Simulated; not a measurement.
## Simulated STM of Pt(100)-(2x1)-Ag, hollow site

Wanted: filled- and empty-state images of Pt(100)-(2x1)-Ag, hollow site.

Main program and level: unnamed code; plane-wave DFT, PBE, built-in PAW, in the first sound run; inputs show where later runs differ.

### Step 1. Set-up

The cell holds 9 atoms: 8 Pt and 1 Ag. Cell: a = 5.544 Å, b = 2.772 Å, c = 24.971 Å, α = 90.0°, β = 90.0°, γ = 90.0°. Vacuum lies along c.

### Step 2. Relaxing the slab

The structure is relaxed first, because levels and dipoles at a surface follow the positions of the outer atoms.

Input file input.yaml:

```yaml
crystal:
  lattice:
    - [5.5437171645, 0.0, 0.0]
    - [0.0, 2.7718585823, 0.0]
    - [0.0, 0.0, 24.9705367732]
  atoms:
    - { symbol: Pt, position: [0.25, 0.5, 0.3404011727] }
    - { symbol: Pt, position: [0.75, 0.5, 0.3404011727] }
    - { symbol: Pt, position: [0.0, 0.0, 0.4188936784] }
    - { symbol: Pt, position: [0.5, 0.0, 0.4188936784] }
    - { symbol: Pt, position: [0.25, 0.5, 0.4973861841] }
    - { symbol: Pt, position: [0.75, 0.5, 0.4973861841] }
    - { symbol: Pt, position: [0.0, 0.0, 0.5758786898] }
    - { symbol: Pt, position: [0.5, 0.0, 0.5758786898] }
    - { symbol: Ag, position: [0.25, 0.5, 0.6595988273] }
kpoints:
  mp_grid: { grid: [5, 10, 1] }
hamiltonian:
  xc: pbe
scf:
  occupations: { method: fermi_dirac, width: 0.1 }
  convergence: { dr2_threshold: 1.0e-08 }
efield:
  axis: 3
  dipole_correction: true
  ramp_position: 0.97
  ramp_width: 0.06
relax:
  f_tol: 0.015
  max_steps: 90
  constraints: [{ sites: [0, 1, 2, 3] }]
output:
  write_potential: true
  write_density: true
  volumetric_format: npy
```

Run with:

```
$ dft run input.yaml --threads 4 --pin off --max-ram 6144MiB --backend cpu --events-out ev --progress --plain --runs-dir out
```

Numbers of over 12 decimals in the logs are rounded to 6 here.

Output:

```text
Engine: dft, x86_64-unknown-linux-gnu
Pseudopotentials: kind: paw
Pseudopotential: Pt, paw, valence charge 18, recommended cutoff 420 eV (normal), Pt.paw
Pseudopotential: Ag, paw, valence charge 19, recommended cutoff 420 eV (normal), Ag.paw
Functional definition: PBE
  parameter kappa = 0.804
  parameter beta = 0.066725
  exchange = pbe_x(kappa = kappa, mu = beta*pi^2/3)
  correlation = pbe_c(beta = beta)
Crystal: 9 atoms, lattice volume = 383.707 Å³
Basis set: ecut = 420 eV, 7561 PW (Γ), exchange–correlation on 80×40×360 points (8 copies of the dense FFT grid, shifted against one another)
Bands: 98, of which v1, the nominal top of the filled ones, is band 82 counted from 1 (81 counted from 0)
Symmetry: 4 space group operations
Space group: Pmm2 (ITA 25), of the structure as read, at distance tolerance 7.3e-5 Å
k-points: 18 of 50
Non-local potential: Pt, projectors of the file, l = 0: 3, l = 1: 2, l = 2: 2, l = 3: 1
Non-local potential: Ag, projectors of the file, l = 0: 3, l = 1: 2, l = 2: 2, l = 3: 1
PAW form: soft (Blöchl's): semilocal exchange-correlation on the pseudo side does not see the compensation charge
PAW one-centre angular grid: Pt, 590 points (default); XC on 64 Gauss nodes
PAW one-centre angular grid: Ag, 590 points (default); XC on 64 Gauss nodes
Initial density: superposition of atomic densities (neutral atoms: chi_scale 0, normalization atom), corrected by the library's trained network
Initial wavefunctions: pseudopotential atomic-orbital guess
Functional: x = pbe(κ = 0.804, μ = 0.219515), c = pbe(β = 0.066725)
SCF iter   1: F=—  HF=-107771.765936 eV  |F-HF|=—  |Δ(HF+E_count)|=         —  Δρ=9.67e-3  dr2=4.09e0  ethr=1.77e-3  p=0.108 e·Å  D=5.07e-2 V/Å  ΔV_dip=-1.27 eV  dr2_dipole=5.71e-1  V_vac-E_F(+/−)=3.86/5.12 eV  ⟨swp⟩=7.7  Hψ=7330  notcnv=0  defer=50
efield: sawtooth ramp at fractional position 0.9700 (set: `efield.ramp_position`, or a place that a band, a saddle search or an elastic batch's reference lends), width 0.0600; the density the first Hamiltonian is built on has a dipole p = 0.108 e·Å; the dipole correction subtracts the counter field D = 5.07e-2 V/Å, which shifts the + side's vacuum level by -1.27 eV against the − side's; the planar-averaged density in the ramp window peaks in size at 1.1e-5 e/Å³
preconditioner: auto → LDOS  [metal: Δε(μ)=0.002 eV  Ē_g=7.197 eV  σ=0.100 eV  W_gap=0.00  n_scr=72 (ndim 8)  ℏωp=18.1 eV  f_vac=0.580  D(μ)=14.24/eV (n_scr^D=114)  β→1.0]
SCF iter   2: F=—  HF=-107771.679753 eV  |F-HF|=—  |Δ(HF+E_count)|=   8.62e-2  Δρ=4.06e-3  dr2=1.63e-1  ethr=1.77e-3  p=0.123 e·Å  D=5.78e-2 V/Å  ΔV_dip=-1.44 eV  dr2_dipole=7.55e-3  V_vac-E_F(+/−)=4.16/5.61 eV  ⟨swp⟩=2.1  Hψ=2135  notcnv=0  defer=69
SCF iter   3: F=—  HF=-107771.681480 eV  |F-HF|=—  |Δ(HF+E_count)|=   1.73e-3  Δρ=2.17e-3  dr2=9.59e-2  ethr=9.98e-5  p=0.116 e·Å  D=5.45e-2 V/Å  ΔV_dip=-1.36 eV  dr2_dipole=3.80e-4  V_vac-E_F(+/−)=4.17/5.53 eV  ⟨swp⟩=2.0  Hψ=2722  notcnv=0  defer=73
SCF iter   4: F=—  HF=-107771.670897 eV  |F-HF|=—  |Δ(HF+E_count)|=   1.06e-2  Δρ=9.20e-4  dr2=9.38e-3  ethr=5.89e-5  p=0.121 e·Å  D=5.72e-2 V/Å  ΔV_dip=-1.43 eV  dr2_dipole=2.07e-4  V_vac-E_F(+/−)=4.20/5.62 eV  ⟨swp⟩=2.0  Hψ=2621  notcnv=0  defer=73
SCF iter   5: F=—  HF=-107771.670293 eV  |F-HF|=—  |Δ(HF+E_count)|=   6.04e-4  Δρ=4.26e-4  dr2=2.60e-3  ethr=5.76e-6  p=0.121 e·Å  D=5.71e-2 V/Å  ΔV_dip=-1.43 eV  dr2_dipole=7.72e-5  V_vac-E_F(+/−)=4.20/5.63 eV  ⟨swp⟩=2.5  Hψ=2728  notcnv=0  defer=73
SCF iter   6: F=—  HF=-107771.670092 eV  |F-HF|=—  |Δ(HF+E_count)|=   2.00e-4  Δρ=1.67e-4  dr2=3.76e-4  ethr=1.59e-6  p=0.121 e·Å  D=5.72e-2 V/Å  ΔV_dip=-1.43 eV  dr2_dipole=2.96e-6  V_vac-E_F(+/−)=4.21/5.63 eV  ⟨swp⟩=2.1  Hψ=2352  notcnv=0  defer=73
SCF iter   7: F=—  HF=-107771.670094 eV  |F-HF|=—  |Δ(HF+E_count)|=   1.71e-6  Δρ=6.42e-5  dr2=3.78e-5  ethr=2.31e-7  p=0.122 e·Å  D=5.73e-2 V/Å  ΔV_dip=-1.43 eV  dr2_dipole=9.11e-7  V_vac-E_F(+/−)=4.21/5.64 eV  ⟨swp⟩=2.0  Hψ=2432  notcnv=0  defer=73
SCF iter   8: F=—  HF=-107771.670115 eV  |F-HF|=—  |Δ(HF+E_count)|=   2.08e-5  Δρ=3.64e-5  dr2=1.52e-5  ethr=2.32e-8  p=0.121 e·Å  D=5.73e-2 V/Å  ΔV_dip=-1.43 eV  dr2_dipole=7.79e-8  V_vac-E_F(+/−)=4.21/5.64 eV  ⟨swp⟩=2.0  Hψ=2345  notcnv=0  defer=73
SCF iter   9: F=—  HF=-107771.670109 eV  |F-HF|=—  |Δ(HF+E_count)|=   5.55e-6  Δρ=1.99e-5  dr2=4.20e-6  ethr=9.30e-9  p=0.121 e·Å  D=5.73e-2 V/Å  ΔV_dip=-1.43 eV  dr2_dipole=2.26e-8  V_vac-E_F(+/−)=4.21/5.64 eV  ⟨swp⟩=1.7  Hψ=2122  notcnv=0  defer=73
SCF iter  10: F=—  HF=-107771.669728 eV  |F-HF|=—  |Δ(HF+E_count)|=   3.81e-4  Δρ=7.68e-6  dr2=4.36e-7  ethr=2.58e-9  p=0.121 e·Å  D=5.73e-2 V/Å  ΔV_dip=-1.43 eV  dr2_dipole=8.76e-9  V_vac-E_F(+/−)=4.21/5.64 eV  ⟨swp⟩=1.6  Hψ=1847  notcnv=0  defer=72
SCF iter  11: F=—  HF=-107771.669729 eV  |F-HF|=—  |Δ(HF+E_count)|=   6.23e-7  Δρ=1.75e-6  dr2=1.79e-8  ethr=2.68e-10  p=0.121 e·Å  D=5.73e-2 V/Å  ΔV_dip=-1.43 eV  dr2_dipole=6.74e-10  V_vac-E_F(+/−)=4.21/5.64 eV  ⟨swp⟩=2.0  Hψ=2464  notcnv=0  defer=72
SCF iter  12: F=-107771.669729 eV  HF=-107771.669729 eV  |F-HF|=7.06e-9  |Δ(HF+E_count)|=   9.15e-8  Δρ=5.28e-7  dr2=3.09e-9  ethr=6.13e-12  p=0.121 e·Å  D=5.73e-2 V/Å  ΔV_dip=-1.43 eV  dr2_dipole=1.29e-10  V_vac-E_F(+/−)=4.21/5.64 eV  ⟨swp⟩=9.9  Hψ=12150  notcnv=0
SCF 1 converged in 12 iterations: F = -107771.669729 eV  dr2 = 3.09e-9
  greatest PAW one-centre occupation: 1.000 electrons in one spin orbital (limit 2), on the Ag atom at site 8 (counted from 0), in its partial waves of l = 0
relax step   1: F+E_penalty+E_count = -107771.66972900 eV  Δ(F+E_penalty+E_count) = +0.000e0 eV  max|allowed force component| = 4.327e-1 eV/Å  Δτ_max = 0.0000 Å  (12 SCF iters, accepted)
Initial density: handed on by an earlier stage of this run
Initial wavefunctions: those handed on with the density
iter 1 solved again at ethr=2.24e-4 eV; its pass at ethr=3.10e-3 eV (dr2=3.65e-1 eV) is discarded
SCF iter   1: F=—  HF=-107771.741298 eV  |F-HF|=—  |Δ(HF+E_count)|=         —  Δρ=9.58e-3  dr2=3.74e-1  ethr=2.24e-4  p=0.121 e·Å  D=5.73e-2 V/Å  ΔV_dip=-1.43 eV  dr2_dipole=6.02e-2  V_vac-E_F(+/−)=4.25/5.68 eV  ⟨swp⟩=1.6  Hψ=6879  notcnv=0  defer=66
[...]
SCF iter   9: F=—  HF=-107771.734294 eV  |F-HF|=—  |Δ(HF+E_count)|=   1.64e-7  Δρ=3.64e-6  dr2=9.05e-8  ethr=3.09e-10  p=0.120 e·Å  D=5.64e-2 V/Å  ΔV_dip=-1.41 eV  dr2_dipole=7.64e-9  V_vac-E_F(+/−)=4.24/5.65 eV  ⟨swp⟩=2.2  Hψ=2731  notcnv=0  defer=77
SCF iter  10: F=—  HF=-107771.734294 eV  |F-HF|=—  |Δ(HF+E_count)|=   4.03e-8  Δρ=1.81e-6  dr2=3.30e-8  ethr=5.55e-11  p=0.120 e·Å  D=5.64e-2 V/Å  ΔV_dip=-1.41 eV  dr2_dipole=8.73e-10  V_vac-E_F(+/−)=4.24/5.65 eV  ⟨swp⟩=2.1  Hψ=2436  notcnv=0  defer=77
SCF iter  11: F=-107771.734294 eV  HF=-107771.734294 eV  |F-HF|=9.91e-9  |Δ(HF+E_count)|=   1.54e-8  Δρ=7.78e-7  dr2=5.61e-9  ethr=6.13e-12  p=0.120 e·Å  D=5.64e-2 V/Å  ΔV_dip=-1.41 eV  dr2_dipole=6.99e-11  V_vac-E_F(+/−)=4.24/5.65 eV  ⟨swp⟩=7.8  Hψ=11841  notcnv=0
SCF 3 converged in 11 iterations: F = -107771.734294 eV  dr2 = 5.61e-9
relax step   3: F+E_penalty+E_count = -107771.73429433 eV  Δ(F+E_penalty+E_count) = -3.250e-2 eV  max|allowed force component| = 2.104e-2 eV/Å  Δτ_max = 0.0914 Å  (11 SCF iters, accepted)
SCF iter   1: F=—  HF=-107771.734879 eV  |F-HF|=—  |Δ(HF+E_count)|=         —  Δρ=3.71e-4  dr2=4.69e-4  ethr=9.79e-6  p=0.120 e·Å  D=5.64e-2 V/Å  ΔV_dip=-1.41 eV  dr2_dipole=4.38e-5  V_vac-E_F(+/−)=4.24/5.65 eV  ⟨swp⟩=2.1  Hψ=3208  notcnv=0  defer=75
efield: sawtooth ramp at fractional position 0.9700 (set: `efield.ramp_position`, or a place that a band, a saddle search or an elastic batch's reference lends), width 0.0600; the density the first Hamiltonian is built on has a dipole p = 0.120 e·Å; the dipole correction subtracts the counter field D = 5.64e-2 V/Å, which shifts the + side's vacuum level by -1.41 eV against the − side's; the planar-averaged density in the ramp window peaks in size at 1.4e-6 e/Å³
preconditioner: auto → LDOS  [metal: Δε(μ)=0.005 eV  Ē_g=7.240 eV  σ=0.100 eV  W_gap=0.01  n_scr=72 (ndim 8)  ℏωp=18.1 eV  f_vac=0.578  D(μ)=14.46/eV (n_scr^D=122)  β→1.0]
SCF iter   2: F=—  HF=-107771.734821 eV  |F-HF|=—  |Δ(HF+E_count)|=   5.81e-5  Δρ=1.66e-4  dr2=2.24e-4  ethr=2.88e-7  p=0.120 e·Å  D=5.66e-2 V/Å  ΔV_dip=-1.41 eV  dr2_dipole=4.71e-5  V_vac-E_F(+/−)=4.24/5.65 eV  ⟨swp⟩=3.2  Hψ=3757  notcnv=0  defer=75
SCF iter   3: F=—  HF=-107771.734783 eV  |F-HF|=—  |Δ(HF+E_count)|=   3.82e-5  Δρ=5.56e-5  dr2=3.23e-5  ethr=1.38e-7  p=0.120 e·Å  D=5.65e-2 V/Å  ΔV_dip=-1.41 eV  dr2_dipole=9.98e-7  V_vac-E_F(+/−)=4.24/5.65 eV  ⟨swp⟩=2.0  Hψ=2732  notcnv=0  defer=75
SCF iter   4: F=—  HF=-107771.734791 eV  |F-HF|=—  |Δ(HF+E_count)|=   8.17e-6  Δρ=2.30e-5  dr2=3.21e-6  ethr=1.98e-8  p=0.120 e·Å  D=5.65e-2 V/Å  ΔV_dip=-1.41 eV  dr2_dipole=6.52e-8  V_vac-E_F(+/−)=4.24/5.65 eV  ⟨swp⟩=2.2  Hψ=2815  notcnv=0  defer=75
SCF iter   5: F=—  HF=-107771.734410 eV  |F-HF|=—  |Δ(HF+E_count)|=   3.81e-4  Δρ=8.53e-6  dr2=1.31e-6  ethr=1.97e-9  p=0.120 e·Å  D=5.65e-2 V/Å  ΔV_dip=-1.41 eV  dr2_dipole=7.26e-10  V_vac-E_F(+/−)=4.24/5.65 eV  ⟨swp⟩=2.3  Hψ=2769  notcnv=0  defer=75
SCF iter   6: F=—  HF=-107771.734410 eV  |F-HF|=—  |Δ(HF+E_count)|=   2.79e-7  Δρ=3.77e-6  dr2=3.37e-7  ethr=8.06e-10  p=0.120 e·Å  D=5.65e-2 V/Å  ΔV_dip=-1.41 eV  dr2_dipole=5.22e-9  V_vac-E_F(+/−)=4.24/5.65 eV  ⟨swp⟩=1.4  Hψ=1745  notcnv=0  defer=75
SCF iter   7: F=—  HF=-107771.734410 eV  |F-HF|=—  |Δ(HF+E_count)|=   8.99e-8  Δρ=1.46e-6  dr2=2.84e-8  ethr=2.07e-10  p=0.120 e·Å  D=5.65e-2 V/Å  ΔV_dip=-1.41 eV  dr2_dipole=1.35e-9  V_vac-E_F(+/−)=4.24/5.65 eV  ⟨swp⟩=1.7  Hψ=1927  notcnv=0  defer=75
SCF iter   8: F=-107771.734410 eV  HF=-107771.734410 eV  |F-HF|=5.27e-9  |Δ(HF+E_count)|=   2.71e-8  Δρ=4.16e-7  dr2=9.75e-10  ethr=6.13e-12  p=0.120 e·Å  D=5.65e-2 V/Å  ΔV_dip=-1.41 eV  dr2_dipole=1.29e-12  V_vac-E_F(+/−)=4.24/5.65 eV  ⟨swp⟩=9.5  Hψ=11761  notcnv=0
SCF 4 converged in 8 iterations: F = -107771.734410 eV  dr2 = 9.75e-10
relax step   4: F+E_penalty+E_count = -107771.73441017 eV  Δ(F+E_penalty+E_count) = -1.158e-4 eV  max|allowed force component| = 9.335e-3 eV/Å  Δτ_max = 0.0064 Å  (8 SCF iters, accepted)
NSCF: frozen V_eff on 18 k-points
the band table was solved once a step of the walk had ended and its energy, with any forces and stress, was formed, with the checks that follow a solve (9241 applications of the Hamiltonian). They found nothing against the state; the energy, forces and stress were not computed again (output.eigenvalues in the input reference)
WARN: The output density's exchange-correlation potential varies sharply where the density is thin. Do not read a vacuum level from v_tot or v_xc, or from such a field of the output density. On a cell that repeats whose density bears no net charge and no dipole along the vacuum's axis use v_es (v_loc + v_h of the components); under efield.dipole_correction with no amplitude use v_es + v_field, which holds any externa [...]
SCF converged after 8 iterations
Free energy (F): -107771.734410 eV
Harris-Foulkes:  -107771.734410 eV  (|F-HF|=5.27e-9)
Internal energy: -107771.277218 eV  (E = F + TS)
E sigma→0 (E₀):  -107771.505814 eV
Entropy (-TS):   -0.457192 eV (-50.799 meV/atom)
Fermi energy:    4.884326 eV
Dipole field:    D = 0.056483 V/Å  (p = 0.119772 e·Å, saw-weighted, corrected)
Work function:   Φ+ = 4.2398 eV   Φ− = 5.6502 eV
Levels:          The Fermi level and band energies are counted from a zero that moves with the ramp; work functions are not
--- Per-component energies (eV) ---
  E_band       = -4092.209703
  E_kinetic    = 5622.485644
  E_local      = -274985.509231  (includes V_loc(G=0)·N_el)
  E_nonlocal   = 1682.482230
  E_hartree    = 134477.833236
  E_xc         = -2272.936427
  E_vxc        = -2648.879590  (∫ρ·V_xc dr)
  E_paw        = -79535.753498  (= ΣΔE_a)
  E_vpaw       = -2722.341372  (= ΣTr[D̂ρ^β])
  E_aug_tail   = 0.001928  (compensation charges beyond the density's cutoff)
  E_efield     = 0.003383  (sawtooth field / dipole correction)
  E_vefield    = 3.889644  (∫n·V_field dr)
  E_ewald      = 107240.115518
  E_smearing   = -0.457192  (= −TS)
  E_closure    = -0.000000  (closes the sum)
  Σ components = -107771.734410   (vs F -107771.734410, Δ=0.00e0)
--- Forces (eV/Å), atoms counted from 1 ---
  atom   1  Pt     0.00000000     0.00000000    -0.12738081
  atom   2  Pt     0.00000000     0.00000000    -0.07897471
  atom   3  Pt     0.00211427     0.00000000     0.11002099
  atom   4  Pt    -0.00211427     0.00000000     0.11002099
  atom   5  Pt     0.00000000     0.00000000    -0.00332239
  atom   6  Pt     0.00000000     0.00000000    -0.00933452
  atom   7  Pt     0.00494511     0.00000000     0.00046791
  atom   8  Pt    -0.00494511     0.00000000     0.00046791
  atom   9  Ag     0.00000000     0.00000000    -0.00197776
  max |Σ_I F_I| component: 1.24e-5 eV/Å
--- Band table (eV; the first three rows and the last of 18) ---
  k-point 0: bands = [... 78 lower, 4.2094, 4.7176, 4.7917, 4.8009, 4.9907, 5.0952, 5.1048, 5.7783, ... 12 higher]
  k-point 1: bands = [... 78 lower, 4.4771, 4.5707, 4.6369, 4.6922, 4.8463, 5.0153, 5.1680, 6.4940, ... 12 higher]
  k-point 2: bands = [... 78 lower, 4.3377, 4.3443, 4.8498, 4.9194, 4.9573, 5.1165, 5.7436, 7.3085, ... 12 higher]
  k-point 17: bands = [... 78 lower, 4.9579, 5.0056, 5.0553, 7.2435, 7.3246, 7.5536, 7.6982, 7.9068, ... 12 higher]
--- Relaxed structure (4 steps of the walk, 4 accepted, 0 SCFs on fresh bases) ---
  F+E_penalty+E_count = -107771.73441017 eV   max|allowed force component| = 9.335e-3 eV/Å
  atoms:
    - { symbol: Pt, position: [0.250000, 0.500000, 0.340401] }
    - { symbol: Pt, position: [0.75, 0.500000, 0.340401] }
    - { symbol: Pt, position: [0.0, 0.0, 0.418894] }
    - { symbol: Pt, position: [0.500000, 0.0, 0.418894] }
    - { symbol: Pt, position: [0.250000, 0.500000, 0.499715] }
    - { symbol: Pt, position: [0.75, 0.500000, 0.499980] }
    - { symbol: Pt, position: [-0.00680061, 0.0, 0.580026] }
    - { symbol: Pt, position: [0.506801, 0.0, 0.580026] }
    - { symbol: Ag, position: [0.250000, 0.500000, 0.659837] }
```

It took 31 s on 4 threads of AMD EPYC 9R45 (Zen 5), shared host; peak memory 1.3 GiB; 95 s of CPU time.

Relaxation path:

```csv
step,energy less that of the first step (eV),largest force component (eV/Å)
1,0.0000,0.4327
2,-0.0321,0.3292
3,-0.0646,0.0210
4,-0.0647,0.0093
```

Forces are held to the 4 operations that the run works with; a distortion that breaks them can't arise in this run.

The atoms that moved most (Å):

```csv
atom,dx,dy,dz,length
Pt8,0.038,0.000,0.104,0.110
Pt7,-0.038,0.000,0.104,0.110
Pt6,0.000,0.000,0.065,0.065
Pt5,0.000,0.000,0.058,0.058
Ag9,0.000,0.000,0.006,0.006
```

Numbers from this step:

| Property | Result |
| --- | --- |
| energy at zero smearing | -107771.5058 eV |
| work function, upper face | 4.240 eV |
| work function, lower face | 5.650 eV |
| dipole along the normal | 0.1198 e·Å |
| step between the vacuum levels | -1.410 eV |

The relaxation took 4 steps and lowered the energy by 0.065 eV; the largest force on the free atoms ends at 0.0093 eV/Å.

The work function of the upper face is 4.24 eV.

(Continued in part 2 of 3.)

[Logs are printed without paths, hosts, clocks, repeated set-up lines and the standing remarks that a program may print on its own settings, such as how far it seeks lower states.]

[Hosts, paths, dates, database ids (printed as entryN), source tags and the programs' standing remarks are cut or masked in the printed files.]
